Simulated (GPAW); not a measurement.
# Mg/Rh(100): work function by functional and basis

Aim: the work function of both faces of Mg/Rh(100), and its spread over functionals and bases.

Method: GPAW, PAW setups; slab in vacuum, relaxation, in the first sound run; inputs show where later runs differ, in GPAW 26.7.0.

Report form: the programs' logs are mostly left out.

## 1. The starting structure

The cell holds 5 atoms: 4 Rh and 1 Mg. Its edges and angles: a = 2.687 Å, b = 2.687 Å, c = 24.350 Å, α = 90.0°, β = 90.0°, γ = 90.0°. Vacuum lies along c.

## 2. Relaxing the atoms

The atoms are relaxed first, since the surface dipole, and with it the work function, follows the positions of the outer layers. The lowest 2 atoms are held at bulk positions and keep their forces.

run.py

```python
import json
import numpy as np
from ase import Atoms
from ase.constraints import FixAtoms
from ase.optimize import BFGS
from gpaw import GPAW, PW

slab = Atoms(
    ['Rh', 'Rh', 'Rh', 'Rh', 'Mg'],
    positions=[
        [1.34350, 1.34350, 8.00000],
        [0.00000, 0.00000, 9.90000],
        [1.34350, 1.34350, 11.80000],
        [0.00000, 0.00000, 13.70000],
        [1.34350, 0.00000, 16.35044]],
    cell=[[2.68701, 0.0, 0.0], [0.0, 2.68701, 0.0], [0.0, 0.0, 24.35044]],
    pbc=[True, True, False])

slab.calc = GPAW(mode=PW(400), xc='PBE', kpts={'size': (12, 12, 1), 'gamma': True},
                 occupations={'name': 'fermi-dirac', 'width': 0.1}, nbands='200%',
                 convergence={'density': 1e-05}, maxiter=200,
                 poissonsolver={'dipolelayer': 'xy'},
                 symmetry={'tolerance': 1e-3, 'extra_ids': [1, 1, 0, 0, 0]}, txt='slab.txt')
result = {}
slab.set_constraint(FixAtoms([0, 1]))
path = []
opt = BFGS(slab, maxstep=0.2)
opt.attach(lambda: path.append((slab.get_potential_energy(), slab.positions.tolist(), slab.get_forces().tolist())))
result['relaxed'] = bool(opt.run(fmax=0.03, steps=40))
result['path'] = path
energy = slab.get_potential_energy()
fermi = slab.calc.get_fermi_level()
v = slab.calc.get_electrostatic_potential().mean((0, 1)) - fermi
n = slab.calc.get_pseudo_density().mean((0, 1))
L = slab.cell[2, 2]
z = np.arange(len(v)) * L / len(v)
low, high = slab.positions[:, 2].min(), slab.positions[:, 2].max()
below, above = np.interp([low - 5.8, high + 5.8], z, v)
slopes = [np.interp(x, z, np.gradient(v, z)) for x in (low - 5.8, high + 5.8)]
eps = np.array([[slab.calc.get_eigenvalues(k, s) for k in range(len(slab.calc.get_ibz_k_points()))]
                for s in range(slab.calc.get_number_of_spins())]) - fermi
top, bottom = eps[eps < 0].max(), eps[eps > 0].min()
dipole = slab.get_dipole_moment()[2]
print(f'energy {energy:.4f} eV, Fermi level {fermi:.4f} eV, dipole {dipole:.5f} e A')
print(f'potential 5.8 A off the faces, from the Fermi level: lower {below:.4f} eV, upper {above:.4f} eV')
print(f'slope of the potential there: lower {slopes[0]:.5f}, upper {slopes[1]:.5f} eV/A')
print(f'nearest levels on the mesh: {top:.4f} and {bottom:.4f} eV')
print('magnetic moment', round(slab.get_magnetic_moment(), 3))
result.update(energy=energy, fermi=fermi, dipole=dipole, below=below, above=above, slopes=slopes, edges=[top, bottom],
              z=z.tolist(), v=v.tolist(), n=n.tolist(), positions=slab.positions.tolist(),
              forces=slab.get_forces(apply_constraint=False).tolist(), moments=slab.get_magnetic_moments().tolist())
json.dump(result, open('result.json', 'w'))
```

Started as:

```bash
OMP_NUM_THREADS=1 OPENBLAS_NUM_THREADS=1 python run.py
```

The job ended after 1.5 h (1 thread of Arm Neoverse V1, shared host; peak memory 0.38 GiB).

The steps of the relaxation:

| step | energy less that of the first step (eV) | largest force (eV/Å) |
| --- | --- | --- |
| 1 | 0.0000 | 0.7310 |
| 2 | -0.0170 | 0.7144 |
| 3 | -0.1305 | 0.6528 |
| 4 | -0.1475 | 0.2722 |
| 5 | -0.1508 | 0.1805 |
| 6 | -0.1523 | 0.1997 |
| 7 | -0.1553 | 0.1905 |
| 8 | -0.1591 | 0.2236 |
| 9 | -0.1623 | 0.2941 |
| 10 | -0.1654 | 0.2918 |
| 11 | -0.1688 | 0.2046 |
| 12 | -0.1716 | 0.1266 |
| 13 | -0.1726 | 0.0403 |
| 14 | -0.1727 | 0.0046 |

The atoms that moved most (Å):

| atom | dx | dy | dz | length |
| --- | --- | --- | --- | --- |
| Mg5 | 0.000 | 0.000 | -0.297 | 0.297 |
| Rh3 | 0.000 | 0.000 | 0.054 | 0.054 |
| Rh4 | 0.000 | 0.000 | 0.053 | 0.053 |

The relaxed structure:

```xyz
5
Lattice="2.6870 0.0000 0.0000 0.0000 2.6870 0.0000 0.0000 0.0000 24.3504" Properties=species:S:1:pos:R:3
Rh    1.3435    1.3435    8.0000
Rh    0.0000    0.0000    9.9000
Rh    1.3435    1.3435   11.8540
Rh    0.0000    0.0000   13.7529
Mg    1.3435    0.0000   16.0531
```

This step gave:

```
dipole along the normal                    : 0.03855 e·Å
levels nearest the Fermi level on the mesh : -0.002273, 0.002394 eV from the Fermi level
upper work function                        : 4.090 eV
lower work function                        : 5.055 eV
```

Electrostatic potential energy of an electron (without an applied field's), less the Fermi level, planar mean against z:

| z (Å) | electrostatic potential energy of an electron (without an applied field's), less the Fermi level, planar mean (eV) |
| --- | --- |
| 0.0 | 4.57 |
| 0.5 | 5.06 |
| 1.0 | 5.05 |
| 1.5 | 5.06 |
| 2.0 | 5.06 |
| 2.5 | 5.06 |
| 3.0 | 5.06 |
| 3.5 | 5.05 |
| 4.0 | 5.05 |
| 4.5 | 5.05 |
| 5.0 | 5.03 |
| 5.5 | 4.98 |
| 6.0 | 4.77 |
| 6.5 | 4.00 |
| 7.0 | 1.12 |
| 7.5 | -9.36 |
| 8.0 | -21.6 |
| 8.5 | -9.89 |
| 9.0 | -2.99 |
| 9.5 | -13.4 |
| 10.0 | -21.2 |
| 10.5 | -7.40 |
| 11.0 | -3.05 |
| 11.5 | -14.9 |
| 12.0 | -20.6 |
| 12.5 | -6.47 |
| 13.0 | -4.32 |
| 13.5 | -17.7 |
| 14.0 | -17.7 |
| 14.5 | -3.05 |
| 15.0 | 0.396 |
| 15.5 | -4.67 |
| 16.0 | -12.6 |
| 16.5 | -7.20 |
| 17.0 | -0.642 |
| 17.5 | 2.33 |
| 18.0 | 3.50 |
| 18.5 | 3.90 |
| 19.0 | 4.03 |
| 19.5 | 4.07 |
| 20.0 | 4.08 |
| 20.5 | 4.09 |
| 21.0 | 4.09 |
| 21.5 | 4.09 |
| 22.0 | 4.09 |
| 22.5 | 4.09 |
| 23.0 | 4.09 |
| 23.5 | 4.09 |
| 24.0 | 4.14 |

Pseudo valence density, planar mean against z:

| z (Å) | pseudo valence density, planar mean (e/Å³) |
| --- | --- |
| 4.0 | 6.3e-5 |
| 4.5 | 2.3e-4 |
| 5.0 | 8.2e-4 |
| 5.5 | 0.00294 |
| 6.0 | 0.0110 |
| 6.5 | 0.0403 |
| 7.0 | 0.173 |
| 7.5 | 0.742 |
| 8.0 | 2.14 |
| 8.5 | 0.812 |
| 9.0 | 0.431 |
| 9.5 | 1.09 |
| 10.0 | 2.08 |
| 10.5 | 0.625 |
| 11.0 | 0.414 |
| 11.5 | 1.26 |
| 12.0 | 2.00 |
| 12.5 | 0.577 |
| 13.0 | 0.473 |
| 13.5 | 1.62 |
| 14.0 | 1.64 |
| 14.5 | 0.404 |
| 15.0 | 0.176 |
| 15.5 | 0.311 |
| 16.0 | 1.81 |
| 16.5 | 0.482 |
| 17.0 | 0.0807 |
| 17.5 | 0.0390 |
| 18.0 | 0.0158 |
| 18.5 | 0.00551 |
| 19.0 | 0.00182 |
| 19.5 | 5.7e-4 |
| 20.0 | 1.8e-4 |

The relaxation lowered the energy of the cell by 0.173 eV (energies extrapolated to zero smearing; the optimiser's log prints free energies). The largest force left on a free atom is 0.0046 eV/Å.

## 3. Plane waves, PBE

The work function is the vacuum plateau of the electrostatic potential less the Fermi level; a dipole layer lets the two faces have plateaus of their own.

This step: GPAW, PAW setups; slab in vacuum (GPAW 26.7.0).

Edit run.py of step 2 so:

```diff
@@ -3,4 +3,2 @@
 from ase import Atoms
-from ase.constraints import FixAtoms
-from ase.optimize import BFGS
 from gpaw import GPAW, PW
@@ -12,5 +10,5 @@
         [0.00000, 0.00000, 9.90000],
-        [1.34350, 1.34350, 11.80000],
-        [0.00000, 0.00000, 13.70000],
-        [1.34350, 0.00000, 16.35044]],
+        [1.34350, 1.34350, 11.85396],
+        [0.00000, -0.00000, 13.75292],
+        [1.34350, 0.00000, 16.05312]],
     cell=[[2.68701, 0.0, 0.0], [0.0, 2.68701, 0.0], [0.0, 0.0, 24.35044]],
@@ -22,10 +20,4 @@
                  poissonsolver={'dipolelayer': 'xy'},
-                 symmetry={'tolerance': 1e-3, 'extra_ids': [1, 1, 0, 0, 0]}, txt='slab.txt')
+                 symmetry={'tolerance': 1e-3}, txt='slab.txt')
 result = {}
-slab.set_constraint(FixAtoms([0, 1]))
-path = []
-opt = BFGS(slab, maxstep=0.2)
-opt.attach(lambda: path.append((slab.get_potential_energy(), slab.positions.tolist(), slab.get_forces().tolist())))
-result['relaxed'] = bool(opt.run(fmax=0.03, steps=40))
-result['path'] = path
 energy = slab.get_potential_energy()
```

The job ended after 7.4 min (1 thread; peak memory 0.38 GiB).

Numbers from this step:

```yaml
dipole_along_the_normal: 0.03852 e·Å
levels_nearest_the_fermi_level_on_the_mesh: -0.002239, 0.002408 eV from the Fermi level
```

The electrostatic potential energy of an electron (without an applied field's), less the Fermi level, planar mean by z:

| z (Å) | electrostatic potential energy of an electron (without an applied field's), less the Fermi level, planar mean (eV) |
| --- | --- |
| 0.0 | 4.57 |
| 0.5 | 5.06 |
| 1.0 | 5.05 |
| 1.5 | 5.06 |
| 2.0 | 5.06 |
| 2.5 | 5.06 |
| 3.0 | 5.06 |
| 3.5 | 5.06 |
| 4.0 | 5.05 |
| 4.5 | 5.05 |
| 5.0 | 5.03 |
| 5.5 | 4.98 |
| 6.0 | 4.77 |
| 6.5 | 4.00 |
| 7.0 | 1.12 |
| 7.5 | -9.36 |
| 8.0 | -21.6 |
| 8.5 | -9.89 |
| 9.0 | -2.99 |
| 9.5 | -13.4 |
| 10.0 | -21.2 |
| 10.5 | -7.40 |
| 11.0 | -3.05 |
| 11.5 | -14.9 |
| 12.0 | -20.6 |
| 12.5 | -6.47 |
| 13.0 | -4.32 |
| 13.5 | -17.7 |
| 14.0 | -17.7 |
| 14.5 | -3.05 |
| 15.0 | 0.396 |
| 15.5 | -4.67 |
| 16.0 | -12.6 |
| 16.5 | -7.20 |
| 17.0 | -0.642 |
| 17.5 | 2.33 |
| 18.0 | 3.50 |
| 18.5 | 3.90 |
| 19.0 | 4.03 |
| 19.5 | 4.07 |
| 20.0 | 4.08 |
| 20.5 | 4.09 |
| 21.0 | 4.09 |
| 21.5 | 4.09 |
| 22.0 | 4.09 |
| 22.5 | 4.09 |
| 23.0 | 4.09 |
| 23.5 | 4.09 |
| 24.0 | 4.14 |

The pseudo valence density, planar mean oscillates, so the rows of the table below give means over windows of 2.03 Å about each position, cut where the curve ends. Its maxima inside the range that stand out by 2 % of the span (Å: e/Å³): 7.9: 2.17, 9.9: 2.25, 11.8: 2.19, 13.8: 2.24, 16.0: 1.91. Its minima: 8.9: 0.418, 11.0: 0.395, 12.8: 0.413, 15.2: 0.156.

The pseudo valence density, planar mean by z; means over each step:

| z (Å) | pseudo valence density, planar mean (e/Å³) |
| --- | --- |
| 3.04 | 1.4e-5 |
| 5.08 | 0.00260 |
| 7.11 | 0.635 |
| 9.14 | 1.14 |
| 11.17 | 1.08 |
| 13.20 | 1.09 |
| 15.23 | 0.638 |
| 17.26 | 0.185 |
| 19.29 | 0.00201 |
| 21.32 | 1.8e-5 |

Force by atom:

| atom | x (eV/Å) | y (eV/Å) | z (eV/Å) | size |
| --- | --- | --- | --- | --- |
| Rh1 | 0.000 | 0.000 | 0.193 | 0.193 |
| Rh2 | 0.000 | 0.000 | -0.196 | 0.196 |
| Rh3 | 0.000 | 0.000 | 0.004 | 0.004 |
| Rh4 | 0.000 | 0.000 | 0.002 | 0.002 |
| Mg5 | 0.000 | 0.000 | -0.001 | 0.001 |

The potential is flat to 4.6e-4 eV/Å where it is read, so the vacuum is wide enough.

## 4. Self-consistent run: xc = "LDA"

The same geometry under LDA, to see how far the functional moves the levels against the vacuum.

Edit run.py of step 3 so:

```diff
@@ -16,3 +16,3 @@
 
-slab.calc = GPAW(mode=PW(400), xc='PBE', kpts={'size': (12, 12, 1), 'gamma': True},
+slab.calc = GPAW(mode=PW(400), xc='LDA', kpts={'size': (12, 12, 1), 'gamma': True},
                  occupations={'name': 'fermi-dirac', 'width': 0.1}, nbands='200%',
```

Run time: 7.3 min. Hardware: 1 thread; peak memory 0.38 GiB.

This step gave:

```yaml
dipole_along_the_normal: 0.04855 e·Å
levels_nearest_the_fermi_level_on_the_mesh: -0.002206, 0.001820 eV from the Fermi level
upper_work_function: 4.220 eV
lower_work_function: 5.437 eV
```

Electrostatic potential energy of an electron (without an applied field's), less the Fermi level, planar mean against z:

z (Å), electrostatic potential energy of an electron (without an applied field's), less the Fermi level, planar mean (eV) and a bar from the least value:
```
      0.0        4.8 #############################
      0.5        5.4 ##############################
      1.0        5.4 ##############################
      1.5        5.4 ##############################
      2.0        5.4 ##############################
      2.5        5.4 ##############################
      3.0        5.4 ##############################
      3.5        5.4 ##############################
      4.0        5.4 ##############################
      4.5        5.4 ##############################
      5.0        5.4 ##############################
      5.5        5.4 ##############################
      6.0        5.2 ##############################
      6.5        4.4 #############################
      7.0        1.5 ##########################
      7.5       -9.1 ##############
      8.0      -21.4 
      8.5       -9.6 #############
      9.0       -2.6 #####################
      9.5      -13.1 #########
     10.0      -21.0 
     10.5       -7.1 ################
     11.0       -2.7 #####################
     11.5      -14.6 ########
     12.0      -20.3 #
     12.5       -6.1 #################
     13.0       -4.0 ###################
     13.5      -17.4 ####
     14.0      -17.5 ####
     14.5       -2.7 #####################
     15.0        0.7 #########################
     15.5       -4.4 ###################
     16.0      -12.4 ##########
     16.5       -7.0 ################
     17.0       -0.5 #######################
     17.5        2.5 ###########################
     18.0        3.6 ############################
     18.5        4.0 ############################
     19.0        4.2 #############################
     19.5        4.2 #############################
     20.0        4.2 #############################
     20.5        4.2 #############################
     21.0        4.2 #############################
     21.5        4.2 #############################
     22.0        4.2 #############################
     22.5        4.2 #############################
     23.0        4.2 #############################
     23.5        4.2 #############################
     24.0        4.3 #############################
```

The pseudo valence density, planar mean by z:

z (Å), pseudo valence density, planar mean (e/Å³) and a bar:
```
      4.5       0.00 
      5.0       0.00 
      5.5       0.00 
      6.0       0.01 
      6.5       0.04 #
      7.0       0.17 ##
      7.5       0.74 ##########
      8.0       2.14 ##############################
      8.5       0.81 ###########
      9.0       0.43 ######
      9.5       1.09 ###############
     10.0       2.08 #############################
     10.5       0.63 #########
     11.0       0.42 ######
     11.5       1.26 ##################
     12.0       2.00 ############################
     12.5       0.58 ########
     13.0       0.48 #######
     13.5       1.62 #######################
     14.0       1.63 #######################
     14.5       0.41 ######
     15.0       0.18 ##
     15.5       0.31 ####
     16.0       1.81 #########################
     16.5       0.48 #######
     17.0       0.08 #
     17.5       0.04 #
     18.0       0.02 
     18.5       0.01 
     19.0       0.00 
     19.5       0.00 
     20.0       0.00
```

Force by atom:

| atom | x (eV/Å) | y (eV/Å) | z (eV/Å) | size |
| --- | --- | --- | --- | --- |
| Rh1 | 0.00 | 0.00 | 1.02 | 1.02 |
| Rh2 | 0.00 | 0.00 | -0.27 | 0.27 |
| Rh3 | 0.00 | 0.00 | 0.06 | 0.06 |
| Rh4 | 0.00 | 0.00 | -0.47 | 0.47 |
| Mg5 | 0.00 | 0.00 | -0.35 | 0.35 |

The upper face's work function is 4.220 eV, against 4.090 eV in the first plane-wave PBE run at this geometry.

## 5. OptPBE vdW: xc = "optPBE-vdW"

The same geometry under optPBE-vdW, to see how far the functional moves the levels against the vacuum (the van der Waals functionals take revPBE setups).

Edit run.py of step 4 so:

```diff
@@ -16,3 +16,3 @@
 
-slab.calc = GPAW(mode=PW(400), xc='LDA', kpts={'size': (12, 12, 1), 'gamma': True},
+slab.calc = GPAW(mode=PW(400), xc='optPBE-vdW', kpts={'size': (12, 12, 1), 'gamma': True},
                  occupations={'name': 'fermi-dirac', 'width': 0.1}, nbands='200%',
```

The job ended after 7.8 min (1 thread; peak memory 0.5 GiB).

Numbers from this step:

```yaml
dipole_along_the_normal: 0.04190 e·Å
levels_nearest_the_fermi_level_on_the_mesh: -0.01305, 3.11e-6 eV from the Fermi level
upper_work_function: 4.178 eV
lower_work_function: 5.228 eV
```

The upper face's work function is 4.178 eV, against 4.090 eV in the first plane-wave PBE run at this geometry.

## 6. Self-consistent run: xc = "revPBE"

The same geometry under revPBE, to see how far the functional moves the levels against the vacuum.

Edit run.py of step 5 so:

```diff
@@ -16,3 +16,3 @@
 
-slab.calc = GPAW(mode=PW(400), xc='optPBE-vdW', kpts={'size': (12, 12, 1), 'gamma': True},
+slab.calc = GPAW(mode=PW(400), xc='revPBE', kpts={'size': (12, 12, 1), 'gamma': True},
                  occupations={'name': 'fermi-dirac', 'width': 0.1}, nbands='200%',
```

The job ended after 8.2 min (1 thread; peak memory 0.38 GiB).

Numbers from this step:

| Quantity | Value |
| --- | --- |
| dipole along the normal | 0.03481 e·Å |
| levels nearest the Fermi level on the mesh | -0.002783, 0.003562 eV from the Fermi level |
| upper work function | 4.029 eV |
| lower work function | 4.901 eV |

Electrostatic potential energy of an electron (without an applied field's), less the Fermi level, planar mean against z:

| z (Å) | electrostatic potential energy of an electron (without an applied field's), less the Fermi level, planar mean (eV) |
| --- | --- |
| 0.0 | 4.47 |
| 0.5 | 4.90 |
| 1.0 | 4.90 |
| 1.5 | 4.90 |
| 2.0 | 4.90 |
| 2.5 | 4.90 |
| 3.0 | 4.90 |
| 3.5 | 4.90 |
| 4.0 | 4.90 |
| 4.5 | 4.89 |
| 5.0 | 4.88 |
| 5.5 | 4.82 |
| 6.0 | 4.62 |
| 6.5 | 3.87 |
| 7.0 | 1.01 |
| 7.5 | -9.42 |
| 8.0 | -21.6 |
| 8.5 | -9.95 |
| 9.0 | -3.06 |
| 9.5 | -13.4 |
| 10.0 | -21.3 |
| 10.5 | -7.46 |
| 11.0 | -3.12 |
| 11.5 | -14.9 |
| 12.0 | -20.6 |
| 12.5 | -6.54 |
| 13.0 | -4.39 |
| 13.5 | -17.7 |
| 14.0 | -17.8 |
| 14.5 | -3.12 |
| 15.0 | 0.305 |
| 15.5 | -4.78 |
| 16.0 | -12.7 |
| 16.5 | -7.29 |
| 17.0 | -0.716 |
| 17.5 | 2.28 |
| 18.0 | 3.44 |
| 18.5 | 3.84 |
| 19.0 | 3.97 |
| 19.5 | 4.01 |
| 20.0 | 4.02 |
| 20.5 | 4.03 |
| 21.0 | 4.03 |
| 21.5 | 4.03 |
| 22.0 | 4.03 |
| 22.5 | 4.03 |
| 23.0 | 4.03 |
| 23.5 | 4.03 |
| 24.0 | 4.08 |

The upper face's work function is 4.029 eV, against 4.090 eV in the first plane-wave PBE run at this geometry.

## 7. Self-consistent run: xc = "vdW-DF2"

The same geometry under vdW-DF2, to see how far the functional moves the levels against the vacuum (the van der Waals functionals take revPBE setups).

Edit run.py of step 6 so:

```diff
@@ -16,3 +16,3 @@
 
-slab.calc = GPAW(mode=PW(400), xc='revPBE', kpts={'size': (12, 12, 1), 'gamma': True},
+slab.calc = GPAW(mode=PW(400), xc='vdW-DF2', kpts={'size': (12, 12, 1), 'gamma': True},
                  occupations={'name': 'fermi-dirac', 'width': 0.1}, nbands='200%',
```

It took 8.9 min on 1 thread; peak memory 0.5 GiB.

Numbers from this step:

```
dipole along the normal                    : 0.04889 e·Å
levels nearest the Fermi level on the mesh : -0.001970, 0.004630 eV from the Fermi level
upper work function                        : 4.174 eV
lower work function                        : 5.399 eV
```

The electrostatic potential energy of an electron (without an applied field's), less the Fermi level, planar mean oscillates, so the rows of the table below give means over windows of 1.93 Å about each position, cut where the curve ends. Its maxima inside the range that stand out by 2 % of the span (Å: eV): 1.1: 5.40, 8.9: -3.12, 10.9: -2.77, 12.8: -3.31, 14.9: 0.283. Its minima: 8.0: -21.7, 9.9: -22.0, 11.9: -22.1, 13.8: -21.6, 16.0: -12.7.

Electrostatic potential energy of an electron (without an applied field's), less the Fermi level, planar mean against z; means over each step:

| z (Å) | electrostatic potential energy of an electron (without an applied field's), less the Fermi level, planar mean (eV) |
| --- | --- |
| 0.96 | 5.34 |
| 2.90 | 5.40 |
| 4.83 | 5.35 |
| 6.76 | 0.225 |
| 8.69 | -11.8 |
| 10.62 | -11.5 |
| 12.55 | -12.0 |
| 14.48 | -8.25 |
| 16.41 | -6.01 |
| 18.34 | 3.58 |
| 20.27 | 4.16 |
| 22.20 | 4.17 |
| 24.13 | 4.23 |

The upper face's work function is 4.174 eV, against 4.090 eV in the first plane-wave PBE run at this geometry.

## 8. Self-consistent run: xc = "RPBE"

The same geometry under RPBE, to see how far the functional moves the levels against the vacuum.

Edit run.py of step 7 so:

```diff
@@ -16,3 +16,3 @@
 
-slab.calc = GPAW(mode=PW(400), xc='vdW-DF2', kpts={'size': (12, 12, 1), 'gamma': True},
+slab.calc = GPAW(mode=PW(400), xc='RPBE', kpts={'size': (12, 12, 1), 'gamma': True},
                  occupations={'name': 'fermi-dirac', 'width': 0.1}, nbands='200%',
```

Run time: 8.3 min. Hardware: 1 thread; peak memory 0.38 GiB.

Numbers from this step:

* dipole along the normal: 0.03393 e·Å
* levels nearest the Fermi level on the mesh: -0.001275, 0.005141 eV from the Fermi level
* upper work function: 4.028 eV
* lower work function: 4.878 eV

The upper face's work function is 4.028 eV, against 4.090 eV in the first plane-wave PBE run at this geometry.

(Part 1 of 2 ends here.)

[Logs are printed without paths, hosts, clocks, repeated set-up lines and the standing remarks that a program may print on its own settings, such as how far it seeks lower states.]

[Hosts, paths, dates, database ids (printed as entryN), source tags and the programs' standing remarks are cut or masked in the printed files.]
